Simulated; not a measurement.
Ir wire along [110], 4 atoms a period, vacancy of one Ir: transmission against energy.

Computed with an electronic-structure code: DFT PBE, plane waves, PAW; transmission of a junction in a wire. Run with cutoff 350 eV, 1×1×4 k-mesh, Fermi-Dirac occupations, smearing width 0.05 eV, collinear spin, defect vacancy of one Ir, PAW set soft 2, starting moments on Ir, summing to 7.71 μB. The run is spin-polarised, with a total moment of 9.60 μB a cell (absolute 10.16). The program's warnings: cutoff below recommended and xc potential rough in thin density. The program calls the step of the lead's Hamiltonian too large. The largest term of its error estimate for the conductance is 7 %. Spin-orbit coupling is left out.

Table of transmission by energy, zero at the Fermi level:

| energy (eV) | spin up | spin down |
| --- | --- | --- |
| -1.26 | 3.28 | 4.35 |
| -1.19 | 4.26 | 3.98 |
| -1.08 | 4.51 | 3.36 |
| -1.01 | 4.48 | 3.40 |
| -0.91 | 5.12 | 4.41 |
| -0.84 | 4.13 | 4.45 |
| -0.73 | 3.96 | 5.01 |
| -0.67 | 4.49 | 4.98 |
| -0.56 | 5.07 | 3.75 |
| -0.49 | 3.85 | 4.15 |
| -0.39 | 4.80 | 4.67 |
| -0.32 | 4.67 | 3.75 |
| -0.28 | 4.97 | 4.20 |
| -0.21 | 4.73 | 3.91 |
| -0.14 | 2.91 | 3.95 |
| -0.04 | 3.22 | 4.45 |
| 0.00 | 3.20 | 4.92 |
| 0.04 | 3.13 | 4.47 |
| 0.14 | 3.00 | 3.55 |
| 0.21 | 3.17 | 2.42 |
| 0.32 | 3.05 | 3.20 |
| 0.39 | 2.21 | 3.04 |
| 0.49 | 3.17 | 2.78 |
| 0.56 | 3.57 | 2.52 |
| 0.67 | 3.32 | 2.76 |
| 0.73 | 3.45 | 3.15 |
| 0.84 | 3.36 | 3.24 |
| 0.91 | 3.93 | 3.32 |
| 0.94 | 4.05 | 3.31 |
| 1.01 | 3.78 | 2.91 |
| 1.08 | 3.62 | 3.35 |
| 1.19 | 3.30 | 3.75 |
| 1.26 | 2.84 | 3.70 |

Q: Read off the main features.

Each channel passes at most one electron wave, so a value between whole numbers means that at least one channel is partly reflected. The transmission at the Fermi level comes to 3.20 (spin up) and 4.92 (spin down).

The run (SCF, transmission and DOS, PBE, spin-polarised, Ir, 35 atoms, k-mesh 1×1×4, cutoff 350 eV) took 27 min on 4 threads of Arm Neoverse N1, shared host.

[Hosts, paths, dates, database ids (printed as entryN), source tags and the programs' standing remarks are cut or masked in the printed files.]
